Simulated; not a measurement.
**1T-PtSe2 monolayer in a perpendicular field**

The cell holds 3 atoms: 2 Se and 1 Pt. Cell: a = 3.706 Å, b = 3.706 Å, c = 20.649 Å, α = 90.0°, β = 90.0°, γ = 120.0°. Vacuum lies along c.

```xyz
3
Lattice="3.7065 0.0000 0.0000 -1.8532 3.2099 0.0000 0.0000 0.0000 20.6495" Properties=species:S:1:pos:R:3
Se    1.8532    1.0700    9.0000
Pt    0.0000    0.0000   10.3247
Se    0.0000    2.1399   11.6495
```

```
method                                     : plane-wave DFT, PBE-D3(BJ), built-in PAW (and 1 further level or step)
program                                    : unnamed code
settings of one run                        : cutoff 420 eV, 12×12×1 k-mesh, smearing width 0.02585 eV, 1 layers, stack 1T-PtSe2 monolayer, PAW set soft 2
cost                                       : 4 runs, 75 s in all on 2 threads of Arm Neoverse V2, shared host (the runs of this entry)
notes                                      : The program’s warnings: xc potential rough in thin density. Semilocal functionals give gaps that are too small, and excitons are not included. Spin-orbit coupling is left out, which matters for the bands of elements this heavy.
gap without field                          : 1.36 eV
ionisation energy, upper face              : 5.65 eV
electron affinity, upper face              : 4.29 eV
equivalent conductor thickness, atoms held : 4.94 Å
```

The induced dipole equals that of a perfect conductor 4.94 Å thick, while the outer atoms lie 2.65 Å apart; an out-of-plane ε follows only once a thickness t is chosen, by 1 − 1/ε = 4.94 Å / t. The gap stays within 0.01 eV of 1.36 eV over the fields run, up to 0.1 V/Å in size.

**Ta2CS2 MXene monolayer in a perpendicular field**

The cell holds 5 atoms: 2 S, 2 Ta and 1 C. Cell: a = 3.258 Å, b = 3.258 Å, c = 23.625 Å, α = 90.0°, β = 90.0°, γ = 120.0°. Vacuum lies along c.

```xyz
5
Lattice="3.2578 0.0000 0.0000 -1.6289 2.8214 0.0000 0.0000 0.0000 23.6246" Properties=species:S:1:pos:R:3
S     0.0000    1.8809    9.0000
Ta    1.6289    0.9405   10.6271
C     0.0000    0.0000   11.8123
Ta    0.0000    1.8809   12.9975
S     1.6289    0.9405   14.6246
```

```
method                                     : plane-wave DFT, PBE-D3(BJ), built-in PAW (and 1 further level or step)
program                                    : unnamed code
settings of one run                        : cutoff 420 eV, 18×18×1 k-mesh, smearing width 0.02585 eV, 1 layers, stack Ta2CS2 MXene monolayer, PAW set soft 2
cost                                       : 4 runs, 1.7 min in all on 2 threads of Arm Neoverse V2, shared host (the runs of this entry)
notes                                      : The program’s warnings: xc potential rough in thin density. The main runs have no spin polarisation; a magnetic state could lie lower and would change these results. Spin-orbit coupling is left out, which matters for the bands of elements this heavy. The MXene’s terminations sit over the metal atoms of its far layer; the site over carbon or nitrogen, which some compounds prefer, was not run.
gap without field                          : none
work function, upper face                  : 5.41 eV
equivalent conductor thickness, atoms held : 7.48 Å
```

The induced dipole equals that of a perfect conductor 7.48 Å thick, while the outer atoms lie 5.62 Å apart. There is no gap over 0.03 eV, with or without the field.

[Logs are printed without paths, hosts, clocks, repeated set-up lines and the standing remarks that a program may print on its own settings, such as how far it seeks lower states.]

[Hosts, paths, dates, database ids (printed as entryN), source tags and the programs' standing remarks are cut or masked in the printed files.]

[Maps of the electrostatic potential energy from the program leave out the sawtooth potential of an applied field or a dipole correction, so their vacuum need not be flat; planar profiles and work functions include it.]
